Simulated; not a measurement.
# Cr2CS2 MXene bilayer (AA) in a perpendicular field

Wanted: the out-of-plane response of the Cr2CS2 MXene bilayer (AA). A positive field points along +c.

Main program and level: unnamed code; plane-wave DFT, PBE+U-D4, built-in PAW, in the first sound run; inputs show where later runs differ.

In doubt: warnings of the run leave room for a lower electronic state, so energies may not be the lowest and differences between runs may mislead.

## 1. The structure

The cell holds 10 atoms: 4 S, 4 Cr and 2 C. Cell: a = 2.836 Å, b = 2.836 Å, c = 58.843 Å, α = 90.0°, β = 90.0°, γ = 120.0°. Regions: layer 1: Cr2CS2 MXene, 5 atoms (2 S, 2 Cr and 1 C); layer 2: Cr2CS2 MXene, 5 atoms (2 S, 2 Cr and 1 C). Vacuum lies along c.

## 2. Relaxing the slab

The starting cell is a guess, so the in-plane lattice and the atoms are relaxed first, with the slab cut off from its images along the normal.

File input.yaml:

```yaml
crystal:
  lattice:
    - [2.835976, 0.0, 0.0]
    - [-1.417988, 2.4560272605, 0.0]
    - [0.0, 0.0, 58.8427554707]
  atoms:
    - { symbol: S, position: [0.3333333333, 0.6666666667, 0.3815253011] }
    - { symbol: Cr, position: [0.6666666667, 0.3333333333, 0.4090000222], spin: 2.0 }
    - { symbol: C, position: [0.0, 0.0, 0.4280168164] }
    - { symbol: Cr, position: [0.3333333333, 0.6666666667, 0.4470336107], spin: 2.0 }
    - { symbol: S, position: [0.6666666667, 0.3333333333, 0.4745083318] }
    - { symbol: S, position: [0.3333333333, 0.6666666667, 0.5254916682] }
    - { symbol: Cr, position: [0.6666666667, 0.3333333333, 0.5529663893], spin: -2.0 }
    - { symbol: C, position: [0.0, 0.0, 0.5719831836] }
    - { symbol: Cr, position: [0.3333333333, 0.6666666667, 0.5909999778], spin: -2.0 }
    - { symbol: S, position: [0.6666666667, 0.3333333333, 0.6184746989] }
  periodic: [true, true, false]
magnetization:
  spin_polarized: true
kpoints:
  mp_grid: { grid: [12, 12, 1] }
hamiltonian:
  xc: pbe
  dispersion: d4
  hubbard: { sites: [{ species: Cr, l: d, u_eff: 2.0 }] }
scf:
  occupations: { method: fermi_dirac, width: 0.05 }
  convergence: { dr2_threshold: 1.0e-09 }
relax:
  f_tol: 0.004
  max_steps: 90
  cell: {}
output:
  write_potential: true
  write_density: true
  volumetric_format: npy
```

The run is started by

```
$ dft run input.yaml --threads 4 --pin off --max-ram 6144MiB --backend cpu --events-out ev --progress --plain --runs-dir out
```

Numbers of over 12 decimals in the logs are rounded to 6 here.

Output:

```text
Warning: relax.cell: scf.convergence.dr2_threshold = 1e-9 eV is looser than the 1.74442274133e-10 eV advised for a relaxation that steers and ends on the stress (1e-10 eV for each atom of the cell: 10, times the square of relax.cell.stress_2d_tol = 0.05 N/m over 23.9 Å (the atoms' height at the walk's start and 5 Å past either face), 2.088e-2 GPa, over a crystal's default 0.05). What an SCF threshold leaves in a stress goes as its square root, and in the free energy as the threshold itself, and one threshold admits the most on a small cell: [figures from the program's tests cut] Set scf.convergence.dr2_threshold to 1.74442274133e-10 eV or tighter. [rest of the remark cut]
S: projections on atomic orbitals take those of the free atom [Ne] 3s2 3p4, of charge +0.00 (hamiltonian.pseudopotentials.projection_atoms); the dataset's partial waves leave at most 1.6e-7 of an orbital's norm unspanned inside its sphere
Cr: projections on atomic orbitals take those of the free atom [Ne] 3s2 3p6 3d5 4s1, of charge +0.00 (hamiltonian.pseudopotentials.projection_atoms); the dataset's partial waves leave at most 7.0e-7 of an orbital's norm unspanned inside its sphere
C: projections on atomic orbitals take those of the free atom [He] 2s2 2p2, of charge +0.00 (hamiltonian.pseudopotentials.projection_atoms); the dataset's partial waves leave at most 3.7e-9 of an orbital's norm unspanned inside its sphere
Engine: dft, x86_64-unknown-linux-gnu
Pseudopotentials: kind: paw
Pseudopotential: S, paw, valence charge 6, recommended cutoff 420 eV (normal), S.paw
Pseudopotential: Cr, paw, valence charge 14, recommended cutoff 420 eV (normal), Cr.paw
Pseudopotential: C, paw, valence charge 4, recommended cutoff 420 eV (normal), C.paw
Functional definition: PBE
  parameter kappa = 0.804
  parameter beta = 0.066725
  exchange = pbe_x(kappa = kappa, mu = beta*pi^2/3)
  correlation = pbe_c(beta = beta)
Crystal: 10 atoms, lattice volume = 409.854 Å³
Basis set: ecut = 420 eV, 8081 PW (Γ), exchange–correlation on 40×40×800 points (8 copies of the dense FFT grid, shifted against one another)
Bands: 58, of which v1, the nominal top of the filled ones, is band 44 counted from 1 (43 counted from 0)
Symmetry: 6 space group operations
Space group: P3m1 (ITA 156), of the structure as read, at distance tolerance 7.4e-5 Å
Magnetic group: BNS 164.87 (UNI 1317), of the structure as read, at distance tolerance 7.4e-5 Å
k-points: 19 of 144 (time reversal used)
Non-local potential: S, projectors of the file, l = 0: 2, l = 1: 2, l = 2: 2
Non-local potential: Cr, projectors of the file, l = 0: 3, l = 1: 2, l = 2: 3, l = 3: 1
Non-local potential: C, projectors of the file, l = 0: 2, l = 1: 2, l = 2: 1
PAW form: soft (Blöchl's): semilocal exchange-correlation on the pseudo side does not see the compensation charge
PAW one-centre angular grid: S, 110 points (default); XC on 64 Gauss nodes
PAW one-centre angular grid: Cr, 590 points (default); XC on 64 Gauss nodes
PAW one-centre angular grid: C, 110 points (default); XC on 64 Gauss nodes
Initial density: superposition of atomic densities (neutral atoms: chi_scale 0, normalization atom)
Starting moments: Σ|m| = 8 μB on 4 of 10 sites
Starting magnetic order: antiferromagnet; an inversion exchanges its spin sublattices: spin-degenerate at every k-point
Initial wavefunctions: pseudopotential atomic-orbital guess
Functional: x = pbe(κ = 0.804, μ = 0.219515), c = pbe(β = 0.066725)
SCF iter   1: F=—  HF=-17632.965226 eV  |F-HF|=—  |Δ(HF+E_count)|=         —  Δρ=7.11e-2 (↑7.11e-2 ↓7.11e-2)  dr2=8.39e1  dr2_m=1.53e0  M=0.000 μB ∫|m|=5.308 μB  β_m=0.30  ethr=3.10e-3  ⟨swp⟩=11.0  Hψ=14798  notcnv=0  defer=26
preconditioner: auto → none  [metal: Δε(μ)=0.097 eV  Ē_g=9.234 eV  σ=0.050 eV  W_gap=0.45  n_scr=38 (ndim 8)  ℏωp=13.7 eV  f_vac=0.700  D(μ)=4.43/eV (n_scr^D=26)  sad-step TF]
SCF iter   2: F=—  HF=-17619.705217 eV  |F-HF|=—  |Δ(HF+E_count)|=    1.33e1  Δρ=1.96e-2 (↑1.96e-2 ↓1.96e-2)  dr2=2.69e1  dr2_m=2.14e-1  M=0.000 μB ∫|m|=7.032 μB  β_m=1.00  ethr=3.10e-3  ⟨swp⟩=5.1  Hψ=7211  notcnv=0  defer=92
SCF iter   3: F=—  HF=-17626.610265 eV  |F-HF|=—  |Δ(HF+E_count)|=    6.91e0  Δρ=3.87e-2 (↑3.87e-2 ↓3.83e-2)  dr2=1.11e2  dr2_m=4.29e-1  M=-0.026 μB ∫|m|=5.639 μB  β_m=0.30  ethr=3.10e-3  ⟨swp⟩=6.8  Hψ=7403  notcnv=0  defer=136
SCF iter   4: F=—  HF=-17619.095830 eV  |F-HF|=—  |Δ(HF+E_count)|=    7.51e0  Δρ=3.19e-2 (↑3.05e-2 ↓3.19e-2)  dr2=8.20e1  dr2_m=7.06e-1  M=0.204 μB ∫|m|=6.541 μB  β_m=0.30  ethr=3.10e-3  ⟨swp⟩=5.8  Hψ=6573  notcnv=0  defer=96
SCF iter   5: F=—  HF=-17618.242699 eV  |F-HF|=—  |Δ(HF+E_count)|=   8.53e-1  Δρ=2.94e-2 (↑2.23e-2 ↓2.94e-2)  dr2=2.35e2  dr2_m=6.67e-1  M=-1.451 μB ∫|m|=6.833 μB  β_m=0.30  ethr=3.10e-3  ⟨swp⟩=4.3  Hψ=3888  notcnv=0  defer=116
SCF iter   6: F=—  HF=-17630.409167 eV  |F-HF|=—  |Δ(HF+E_count)|=    1.22e1  Δρ=9.04e-2 (↑5.72e-2 ↓9.04e-2)  dr2=3.05e3  dr2_m=2.19e0  M=1.195 μB ∫|m|=4.550 μB  β_m=0.30  ethr=3.10e-3  ⟨swp⟩=6.1  Hψ=5632  notcnv=0  defer=120
SCF iter   7: F=—  HF=-17618.934089 eV  |F-HF|=—  |Δ(HF+E_count)|=    1.15e1  Δρ=2.88e-2 (↑2.57e-2 ↓2.88e-2)  dr2=4.02e1  dr2_m=4.46e-1  M=0.579 μB ∫|m|=6.227 μB  β_m=0.30  ethr=3.10e-3  ⟨swp⟩=4.4  Hψ=4710  notcnv=0  defer=130
SCF iter   8: F=—  HF=-17618.156902 eV  |F-HF|=—  |Δ(HF+E_count)|=   7.77e-1  Δρ=2.93e-2 (↑2.93e-2 ↓1.85e-2)  dr2=5.12e1  dr2_m=3.49e-1  M=0.391 μB ∫|m|=6.200 μB  β_m=0.30  ethr=3.10e-3  ⟨swp⟩=3.8  Hψ=4060  notcnv=0  defer=95
SCF iter   9: F=—  HF=-17617.638107 eV  |F-HF|=—  |Δ(HF+E_count)|=   5.19e-1  Δρ=1.58e-2 (↑1.58e-2 ↓1.12e-2)  dr2=1.88e1  dr2_m=1.79e-1  M=0.736 μB ∫|m|=6.431 μB  β_m=0.30  ethr=3.10e-3  ⟨swp⟩=3.8  Hψ=4286  notcnv=0  defer=110
SCF iter  10: F=—  HF=-17617.468980 eV  |F-HF|=—  |Δ(HF+E_count)|=   1.69e-1  Δρ=5.87e-3 (↑5.87e-3 ↓2.00e-3)  dr2=2.48e0  dr2_m=3.03e-2  M=0.321 μB ∫|m|=6.454 μB  β_m=1.00  ethr=3.10e-3  ⟨swp⟩=2.6  Hψ=2977  notcnv=0  defer=109
SCF iter  11: F=—  HF=-17617.488737 eV  |F-HF|=—  |Δ(HF+E_count)|=   1.98e-2  Δρ=2.05e-3 (↑1.65e-3 ↓2.05e-3)  dr2=4.90e-1  dr2_m=7.03e-3  M=0.173 μB ∫|m|=6.572 μB  β_m=0.30  ethr=2.82e-3  ⟨swp⟩=1.6  Hψ=2424  notcnv=0  defer=99
SCF iter  12: F=—  HF=-17617.514334 eV  |F-HF|=—  |Δ(HF+E_count)|=   2.56e-2  Δρ=2.32e-3 (↑2.32e-3 ↓2.08e-3)  dr2=9.75e-2  dr2_m=1.39e-2  M=0.034 μB ∫|m|=6.579 μB  β_m=0.30  ethr=5.57e-4  ⟨swp⟩=2.4  Hψ=2889  notcnv=0  defer=106
[...]
SCF iter  37: F=—  HF=-17619.577028 eV  |F-HF|=—  |Δ(HF+E_count)|=   4.17e-7  Δρ=8.83e-6 (↑5.77e-6 ↓8.83e-6)  dr2=8.05e-6  dr2_m=7.77e-8  M=0.000 μB ∫|m|=12.324 μB  β_m=0.16  ethr=4.53e-9  ⟨swp⟩=2.6  Hψ=2971  notcnv=0  defer=145
SCF iter  38: F=—  HF=-17619.577027 eV  |F-HF|=—  |Δ(HF+E_count)|=   2.21e-7  Δρ=6.24e-6 (↑4.60e-6 ↓6.24e-6)  dr2=1.66e-6  dr2_m=5.81e-8  M=0.000 μB ∫|m|=12.324 μB  β_m=0.13  ethr=4.53e-9  ⟨swp⟩=2.0  Hψ=2494  notcnv=0  defer=145
SCF iter  39: F=—  HF=-17619.577027 eV  |F-HF|=—  |Δ(HF+E_count)|=   6.22e-9  Δρ=4.43e-6 (↑4.21e-6 ↓4.43e-6)  dr2=2.49e-6  dr2_m=4.95e-8  M=-0.000 μB ∫|m|=12.324 μB  β_m=0.12  ethr=1.89e-9  ⟨swp⟩=2.0  Hψ=2400  notcnv=0  defer=145
SCF iter  40: F=—  HF=-17619.577027 eV  |F-HF|=—  |Δ(HF+E_count)|=   6.52e-9  Δρ=4.38e-6 (↑4.38e-6 ↓2.24e-6)  dr2=4.24e-7  dr2_m=3.28e-8  M=0.000 μB ∫|m|=12.324 μB  β_m=0.12  ethr=1.89e-9  ⟨swp⟩=1.1  Hψ=2068  notcnv=0  defer=145
SCF iter  41: F=—  HF=-17619.577027 eV  |F-HF|=—  |Δ(HF+E_count)|=  8.44e-10  Δρ=2.81e-6 (↑2.81e-6 ↓1.94e-6)  dr2=5.63e-8  dr2_m=2.01e-8  M=-0.000 μB ∫|m|=12.324 μB  β_m=0.19  ethr=4.82e-10  ⟨swp⟩=1.9  Hψ=2576  notcnv=0  defer=145
SCF iter  42: F=—  HF=-17619.577027 eV  |F-HF|=—  |Δ(HF+E_count)|=   1.56e-8  Δρ=2.79e-6 (↑1.45e-6 ↓2.79e-6)  dr2=9.61e-8  dr2_m=1.42e-8  M=-0.000 μB ∫|m|=12.324 μB  β_m=0.15  ethr=6.39e-11  ⟨swp⟩=2.8  Hψ=3678  notcnv=0  defer=145
SCF iter  43: F=—  HF=-17619.577027 eV  |F-HF|=—  |Δ(HF+E_count)|=  1.46e-10  Δρ=1.70e-6 (↑1.70e-6 ↓1.35e-6)  dr2=3.95e-8  dr2_m=8.28e-9  M=0.000 μB ∫|m|=12.324 μB  β_m=0.16  ethr=6.39e-11  ⟨swp⟩=2.6  Hψ=2905  notcnv=0  defer=145
SCF iter  44: F=—  HF=-17619.577027 eV  |F-HF|=—  |Δ(HF+E_count)|=   1.34e-9  Δρ=1.06e-6 (↑1.06e-6 ↓9.70e-7)  dr2=4.73e-9  dr2_m=3.71e-9  M=-0.000 μB ∫|m|=12.324 μB  β_m=0.19  ethr=4.48e-11  ⟨swp⟩=1.9  Hψ=2570  notcnv=0  defer=145
SCF iter  45: F=—  HF=-17619.577027 eV  |F-HF|=—  |Δ(HF+E_count)|=   1.74e-9  Δρ=8.17e-7 (↑8.17e-7 ↓5.98e-7)  dr2=2.31e-8  dr2_m=1.72e-9  M=0.000 μB ∫|m|=12.325 μB  β_m=0.16  ethr=5.38e-12  ⟨swp⟩=3.3  Hψ=4058  notcnv=0  defer=145  recentre
SCF iter  46: F=—  HF=-17619.577027 eV  |F-HF|=—  |Δ(HF+E_count)|=  3.27e-11  Δρ=3.88e-7 (↑3.88e-7 ↓3.41e-7)  dr2=1.18e-9  dr2_m=4.57e-10  M=-0.000 μB ∫|m|=12.325 μB  β_m=0.20  ethr=5.38e-12  ⟨swp⟩=2.5  Hψ=3220  notcnv=0  defer=145
SCF iter  47: F=—  HF=-17619.577027 eV  |F-HF|=—  |Δ(HF+E_count)|=  1.82e-11  Δρ=2.54e-7 (↑2.31e-7 ↓2.54e-7)  dr2=3.05e-9  dr2_m=2.20e-10  M=-0.000 μB ∫|m|=12.325 μB  β_m=0.24  ethr=1.14e-12  ⟨swp⟩=2.8  Hψ=4648  notcnv=0
SCF iter  48: F=—  HF=-17619.577027 eV  |F-HF|=—  |Δ(HF+E_count)|=  5.17e-10  Δρ=3.37e-7 (↑3.37e-7 ↓3.16e-7)  dr2=4.53e-8  dr2_m=1.11e-10  M=0.000 μB ∫|m|=12.325 μB  β_m=0.15  ethr=1.34e-12  ⟨swp⟩=2.3  Hψ=2737  notcnv=0  defer=145  recentre
SCF iter  49: F=-17619.577027 eV  HF=-17619.577027 eV  |F-HF|=8.88e-10  |Δ(HF+E_count)|=  3.13e-10  Δρ=1.77e-7 (↑1.77e-7 ↓1.76e-7)  dr2=7.49e-10  dr2_m=9.87e-11  M=-0.000 μB ∫|m|=12.325 μB  ethr=1.14e-12  ⟨swp⟩=1.5  Hψ=5504  notcnv=0
SCF 1 converged in 49 iterations: F = -17619.577027 eV  dr2 = 7.49e-10
a single-point calculation of the run's input, under the relaxation's own `scf.mixing.negative_modes` where the relaxation goes by `scf.lower_state_search: light` itself or types `scf.max_iter`, was made at the relaxed geometry, from the atoms, in 49 SCF iterations in all. It converged +0.0 meV from the relaxation's final energy, with moments (-0.22, 2.19, -0.40, 2.19, -0.22, 0.22, -2.19, 0.40, -2.19, 0.22 Bohr magnetons, atom by atom), which does not count as lower, and the relaxation's result stands. No further magnetic order was relaxed to its end, and one can end lower (see `relax.adjacent_minimum`).
SCF converged after 10 iterations
Magnetization: -0.0000 μB (44.0000 up, 44.0000 down)
Absolute magnetization: 12.3239 μB (∫|ρ↑−ρ↓|, with the PAW one-centre terms)
Spin contamination: 5.1349 ħ² per cell (⟨S²⟩ above its minimum at these occupations)
Per-site moments (μB) at R_I (Å): [(0.221649, 0.964242), (-2.190359, 0.873804), (0.399173, 0.873414), (-2.188836, 0.873414), (0.215520, 0.963382), (-0.215520, 0.963382), (2.188836, 0.873414), (-0.399173, 0.873414), (2.190359, 0.873804), (-0.221649, 0.964242)]
Free energy (F): -17619.577027 eV
Harris-Foulkes:  -17619.577027 eV  (|F-HF|=2.07e-7)
Internal energy: -17619.555903 eV  (E = F + TS)
E sigma→0 (E₀):  -17619.566465 eV
Entropy (-TS):   -0.021124 eV (-2.112 meV/atom)
Fermi energy:    -5.888754 eV
--- Per-component energies (eV) ---
  E_band       = -2383.784374
  E_kinetic    = 1971.189802
  E_local      = -803332.967148  (includes V_loc(G=0)·N_el)
  E_nonlocal   = 490.799705
  E_hartree    = 400333.873523
  E_xc         = -1041.936010
  E_vxc        = -1179.710161  (∫ρ·V_xc dr)
  E_hubbard    = 6.473010  (on-site DFT+U / exact-exchange correction)
  E_vhub       = -6.605889  (the Hubbard potential's part of the band-sum identity)
  E_paw        = -7383.481037  (= ΣΔE_a)
  E_vpaw       = -994.233363  (= ΣTr[D̂ρ^β])
  E_aug_tail   = 0.001478  (compensation charges beyond the density's cutoff)
  E_ewald      = 391339.762909
  E_disp       = -3.272136  (pairwise vdW)
  E_smearing   = -0.021124  (= −TS)
  E_closure    = -0.000000  (closes the sum)
  Σ components = -17619.577027   (vs F -17619.577027, Δ=0.00e0)
--- Forces (eV/Å), atoms counted from 1 ---
  atom   1  S      0.00000000     0.00000000     0.00114482
  atom   2  Cr     0.00000000     0.00000000     0.00166932
  atom   3  C     -0.00000000     0.00000000    -0.00158999
  atom   4  Cr     0.00000000     0.00000000     0.00062128
  atom   5  S      0.00000000     0.00000000     0.00082895
  atom   6  S     -0.00000000    -0.00000000    -0.00082952
  atom   7  Cr    -0.00000000     0.00000000    -0.00062229
  atom   8  C      0.00000000     0.00000000     0.00158678
  atom   9  Cr     0.00000000     0.00000000    -0.00166395
  atom  10  S     -0.00000000     0.00000000    -0.00114435
  max |Σ_I F_I| component: 1.05e-6 eV/Å
--- 2D stress c σ (N/m, compression-positive) ---
       -0.037490       0.000000       0.000000
        0.000000      -0.037490       0.000000
        0.000000       0.000000      -0.000000
  P = ½ c Tr σ = -0.0375 N/m
--- Band table (eV; the first three rows and the last of 38) ---
  k-point 0 ↑: bands = [... 40 lower, -6.3954, -5.1435, -5.1435, -4.6800, -4.6800, -4.5976, -4.5976, -4.3434, ... 10 higher]
  k-point 1 ↑: bands = [... 40 lower, -6.2553, -5.9550, -5.5999, -4.9728, -4.6665, -4.4455, -4.1702, -4.1344, ... 10 higher]
  k-point 2 ↑: bands = [... 40 lower, -6.8026, -6.4473, -6.1586, -5.4147, -4.6992, -4.6884, -4.5509, -3.7840, ... 10 higher]
  k-point 18 ↓: bands = [... 40 lower, -7.0747, -7.0694, -6.8382, -6.1198, -6.1085, -5.4335, -3.9045, -3.4684, ... 10 higher]
  the weakly bound empty levels are not read free of the cell's end (hubbard_term)
--- Relaxed structure (9 steps of the walk, 9 accepted, 2 SCFs on fresh bases) ---
  F+E_penalty+E_count = -17619.57702737 eV   max|allowed force component| = 1.669e-3 eV/Å   (the final SCF, on the basis selected at the relaxed cell)
  cell:  # Å, volume = 499.4326 Å³
    - [3.130593, 0, 0]
    - [-1.565297, 2.711173, 0]
    - [0, 0, 58.8427554707]
  atoms:
    - { symbol: S, position: [0.333333, 0.666667, 0.386402] }
    - { symbol: Cr, position: [0.666667, 0.333333, 0.411594] }
    - { symbol: C, position: [1.0420922454027877e-18, 2.084184490800236e-18, 0.430367] }
    - { symbol: Cr, position: [0.333333, 0.666667, 0.449111] }
    - { symbol: S, position: [0.666667, 0.333333, 0.474246] }
    - { symbol: S, position: [0.333333, 0.666667, 0.525754] }
    - { symbol: Cr, position: [0.666667, 0.333333, 0.550889] }
    - { symbol: C, position: [-1.0420887303246345e-18, -2.0841774606486747e-18, 0.569633] }
    - { symbol: Cr, position: [0.333333, 0.666667, 0.588406] }
    - { symbol: S, position: [0.666667, 0.333333, 0.613598] }
```

Wall time 15 min (4 threads of Intel Xeon 6975P-C (Granite Rapids), shared host); peak memory 2.6 GiB.

Relaxation path:

| step | energy less that of the first step (eV) | largest force component (eV/Å) | volume (Å³) |
| --- | --- | --- | --- |
| 1 | 0.0000 | 0.5671 | 409.85 |
| 2 | -1.2377 | 1.0067 | 448.35 |
| 3 | -1.8967 | 0.2392 | 491.11 |
| 4 | -1.9244 | 0.0618 | 493.27 |
| 5 | -1.9245 | 0.1070 | 493.72 |
| 6 | -1.9254 | 0.0101 | 493.83 |
| 7 | -1.9254 | 0.0040 | 493.90 |
| 8* | -2.0146 | 0.0120 | 493.90 |
| 9 | -2.0197 | 0.0036 | 498.38 |
| 10 | -2.0197 | 0.0016 | 499.43 |
| 11* | -2.0209 | 0.0017 | 499.43 |
| 11* | -2.0209 | 0.0017 | 499.43 |

Relaxation steps marked * repeat the geometry before them on a plane-wave basis chosen anew for their cell, so energy and pressure can jump there.

The run keeps the 6 symmetry operations that it works with, so distortions that break them were not tested.

| cell as run | before | after | change |
| --- | --- | --- | --- |
| a (Å) | 2.836 | 3.131 | +10.4 % |
| b (Å) | 2.836 | 3.131 | +10.4 % |

The atoms that moved most (Å, along periodic axes as changes of fractional coordinates times the final cell, across vacuum about the mean position):

| atom | dx | dy | dz | length |
| --- | --- | --- | --- | --- |
| S10 | 0.000 | 0.000 | -0.287 | 0.287 |
| S1 | 0.000 | 0.000 | 0.287 | 0.287 |
| Cr9 | 0.000 | 0.000 | -0.153 | 0.153 |
| Cr2 | 0.000 | 0.000 | 0.153 | 0.153 |
| C3 | 0.000 | 0.000 | 0.138 | 0.138 |
| C8 | 0.000 | 0.000 | -0.138 | 0.138 |
| Cr4 | 0.000 | 0.000 | 0.122 | 0.122 |
| Cr7 | 0.000 | 0.000 | -0.122 | 0.122 |

Final coordinates:

```cif
data_structure
_symmetry_space_group_name_H-M 'P 1'
_symmetry_Int_Tables_number 1
_cell_length_a 3.1306
_cell_length_b 3.1306
_cell_length_c 58.8428
_cell_angle_alpha 90.000
_cell_angle_beta 90.000
_cell_angle_gamma 120.000
_cell_volume 499.43
loop_
_atom_site_label
_atom_site_type_symbol
_atom_site_fract_x
_atom_site_fract_y
_atom_site_fract_z
_atom_site_occupancy
S1 S 0.33333 0.66667 0.38640 1
Cr2 Cr 0.66667 0.33333 0.41159 1
C3 C 0.00000 0.00000 0.43037 1
Cr4 Cr 0.33333 0.66667 0.44911 1
S5 S 0.66667 0.33333 0.47425 1
S6 S 0.33333 0.66667 0.52575 1
Cr7 Cr 0.66667 0.33333 0.55089 1
C8 C 0.00000 0.00000 0.56963 1
Cr9 Cr 0.33333 0.66667 0.58841 1
S10 S 0.66667 0.33333 0.61360 1
```

This step gave:

```
energy at zero smearing : -17619.5665 eV
```

Site moment by atom:

| atom | site moment (μB) |
| --- | --- |
| S1 | 0.22 |
| Cr2 | -2.19 |
| C3 | 0.40 |
| Cr4 | -2.19 |
| S5 | 0.22 |
| S6 | -0.22 |
| Cr7 | 2.19 |
| C8 | -0.40 |
| Cr9 | 2.19 |
| S10 | -0.22 |

The lattice constant a goes from 2.836 to 3.131 Å.

[end of part 1 of 3]

[Logs are printed without paths, hosts, clocks, repeated set-up lines and the standing remarks that a program may print on its own settings, such as how far it seeks lower states.]

[Hosts, paths, dates, database ids (printed as entryN), source tags and the programs' standing remarks are cut or masked in the printed files.]

[Maps of the electrostatic potential energy from the program leave out the sawtooth potential of an applied field or a dipole correction, so their vacuum need not be flat; planar profiles and work functions include it.]
